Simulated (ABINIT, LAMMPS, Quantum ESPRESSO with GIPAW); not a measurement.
# From local structure to NMR parameters in Si13H2O27

The model is an amorphous hydroxylated silica of 42 atoms, Si13H2O27, relaxed by DFT.

| atom | surroundings | further | mean bond (Å) | bridge angle (°) |
| --- | --- | --- | --- | --- |
| Si1 | Q4 | next 4 Si | 1.629 | 148 |
| Si2 | Q3 | next 3 Si | 1.636 | 137 |
| Si3 | Q4 | next 4 Si | 1.630 | 144 |
| Si4 | Q4 | next 4 Si | 1.635 | 146 |
| Si5 | Q4 | next 4 Si | 1.616 | 153 |
| Si6 | Q4 | next 4 Si | 1.625 | 144 |
| Si7 | Q4 | next 4 Si | 1.631 | 137 |
| Si8 | Q4 | next 4 Si | 1.640 | 139 |
| Si9 | Q4 | next 4 Si | 1.624 | 142 |
| Si10 | Q4 | next 4 Si | 1.623 | 155 |
| Si11 | Q4 | next 4 Si | 1.632 | 142 |
| Si12 | Q4 | next 4 Si | 1.626 | 138 |
| Si13 | Q3 | next 3 Si | 1.639 | 128 |
| H14 | H of Si-OH | next anion at 1.88 Å | 0.981 | - |
| H15 | H of Si-OH | next anion at 1.84 Å | 0.977 | - |
| O16 | bridging Si-O-Si | - | 1.620 | 154 |
| O17 | bridging Si-O-Si | - | 1.626 | 137 |
| O18 | bridging Si-O-Si | - | 1.635 | 144 |
| O19 | bridging Si-O-Si | - | 1.643 | 133 |
| O20 | bridging Si-O-Si | - | 1.633 | 132 |
| O21 | bridging Si-O-Si | - | 1.617 | 134 |
| O22 | bridging Si-O-Si | - | 1.650 | 130 |
| O23 | bridging Si-O-Si | - | 1.624 | 152 |
| O24 | bridging Si-O-Si | - | 1.631 | 165 |
| O25 | bridging Si-O-Si | - | 1.645 | 147 |
| O26 | Si-OH | - | 1.650 | - |
| O27 | bridging Si-O-Si | - | 1.644 | 124 |
| O28 | bridging Si-O-Si | - | 1.639 | 129 |
| O29 | bridging Si-O-Si | - | 1.614 | 149 |
| O30 | bridging Si-O-Si | - | 1.640 | 128 |
| O31 | bridging Si-O-Si | - | 1.635 | 156 |
| O32 | bridging Si-O-Si | - | 1.631 | 140 |
| O33 | bridging Si-O-Si | - | 1.621 | 141 |
| O34 | Si-OH | - | 1.622 | - |
| O35 | bridging Si-O-Si | - | 1.633 | 140 |
| O36 | bridging Si-O-Si | - | 1.628 | 138 |
| O37 | bridging Si-O-Si | - | 1.623 | 137 |
| O38 | bridging Si-O-Si | - | 1.621 | 158 |
| O39 | bridging Si-O-Si | - | 1.613 | 153 |
| O40 | bridging Si-O-Si | - | 1.628 | 155 |
| O41 | bridging Si-O-Si | - | 1.604 | 167 |
| O42 | bridging Si-O-Si | - | 1.641 | 130 |

Estimate the calculated NMR parameters of the sites listed (PBE; shieldings by GIPAW, field gradients by a separate PAW run).

Shifts follow from reference lines fitted to measured solids with this functional and these files. 17O: δ = (262.7 − σ) / 1.179, zero at liquid water, fitted to 6 measured sites in Al2O3, Li2SO4·H2O, MgO and SiO2, with a scatter of 5.2 ppm (standard error over the points kept); 29Si: δ = (302.9 − σ) / 1.311, zero at TMS, fitted to 7 measured sites in BaSiO3, Li2Si2O5, LiAlSi2O6, SiO2, SrLi2SiO4 and Zn4Si2O7(OH)2·H2O, with a scatter of 0.98 ppm (standard error over the points kept). Those crystals were relaxed in atoms and cell by pw.x. The σ that goes into the lines is σ_iso plus the shape term of a spherical sample, 7.0 ppm here. No line is used for 1H: fewer than four measured compounds were at hand. The silicon line rests on four-coordinate oxides alone. Of the shifts, some of 29Si (fitted from -108.5 to -68 ppm) lie beyond the fitted range, where the error can exceed the scatter.

σ_iso holds no macroscopic shape term. The field-gradient run gave no result, so no couplings are given.

| atom | σ_iso (ppm) | span (ppm) | δ_iso (ppm) |
| --- | --- | --- | --- |
| Si1 | 439.8 | 19.4 | -109.7 |
| Si2 | 413.8 | 58.6 | -89.9 |
| Si3 | 433.7 | 27.1 | -105.1 |
| Si4 | 434.8 | 32.2 | -105.9 |
| Si5 | 442.1 | 13.3 | -111.5 |
| Si6 | 435.3 | 27.7 | -106.3 |
| Si7 | 425.9 | 37.0 | -99.1 |
| Si8 | 427.9 | 15.8 | -100.7 |
| Si9 | 431.2 | 11.8 | -103.2 |
| Si10 | 443.7 | 13.0 | -112.7 |
| Si11 | 430.9 | 50.2 | -103.0 |
| Si12 | 425.2 | 18.6 | -98.6 |
| Si13 | 409.4 | 33.0 | -86.5 |
| H14 | 18.44 | 22.1 | - |
| H15 | 17.76 | 24.5 | - |
| O16 | 202.8 | - | 44.8 |
| O17 | 207.9 | - | 40.6 |
| O18 | 206.3 | - | 41.9 |
| O19 | 196.8 | - | 50.0 |
| O20 | 199.6 | - | 47.5 |
| O21 | 194.0 | - | 52.3 |
| O22 | 202.4 | - | 45.2 |
| O23 | 214.3 | - | 35.1 |
| O24 | 222.8 | - | 27.9 |
| O25 | 183.1 | - | 61.5 |
| O26 | 209.7 | - | 39.0 |
| O27 | 193.3 | - | 52.9 |
| O28 | 202.1 | - | 45.5 |
| O29 | 209.4 | - | 39.3 |
| O30 | 204.4 | - | 43.5 |
| O31 | 213.2 | - | 36.0 |
| O32 | 200.5 | - | 46.8 |
| O33 | 212.8 | - | 36.3 |
| O34 | 230.3 | - | 21.5 |
| O35 | 212.2 | - | 36.9 |
| O36 | 191.8 | - | 54.2 |
| O37 | 205.8 | - | 42.3 |
| O38 | 210.0 | - | 38.8 |
| O39 | 209.0 | - | 39.6 |
| O40 | 212.3 | - | 36.8 |
| O41 | 213.1 | - | 36.1 |
| O42 | 197.6 | - | 49.2 |

The mean 29Si shift falls with the number of bridging anions, by 17 ppm per bridge from Q3 to Q4, the order on which Qn assignments rest, though with so few atoms angles weigh in as well. Over the 11 sites of class Q4, δ_iso falls with the mean bridging angle, by 0.80 ppm for each degree (correlation -0.98). The shares of structural units belong to this one small cell, cooled at 20 K/ps, and are not those of a real glass. The protons were placed by hand on the quenched network, which was not melted with them. Shieldings of H without the shape term lie 7.0 ppm below those of a spherical sample. Hydrogen's values are less sure: it is a fixed classical nucleus here, and the bulk susceptibility matters on its narrow scale. The response used a single k-point, (¼, ¼, ¼). In tests on three oxide cells of about 25 atoms that left errors of 1 to 3.5 ppm on Si and Al, under 1 ppm on B, Li and H and 5 to 12 ppm on O (r.m.s., against a shifted 2×2×2 mesh); other nuclei were not tested. Spans missed by up to 10 ppm on Si and Al and by tens of ppm on O, so none are given for anions. gipaw.x counted a few levels as not converged, no more than the empty bands of the run.

Wall times in the study that this comes from, which may hold more runs than are used here (PBE, Si13H2O27, 42 atoms, k-mesh 1×1×1, cutoff 50 Ry), all on 8 MPI ranks of Arm Neoverse N1, shared host:

| program | run | wall time |
| --- | --- | --- |
| Quantum ESPRESSO's pw.x | SCF | 6.1 min |
| Quantum ESPRESSO's gipaw.x | NMR shieldings | 27 min |

Each time is that of one step. Some steps read the files of earlier runs, which need not all be listed here.

[Hosts, paths, dates, database ids (printed as entryN), source tags and the programs' standing remarks are cut or masked in the printed files.]

[Where a shifted k mesh is named, it is that of the shielding runs; field gradients and relaxations by the unnamed code can have run on the unshifted mesh.]

[This study's Quantum ESPRESSO runs used a patched development version (8.0dev).]
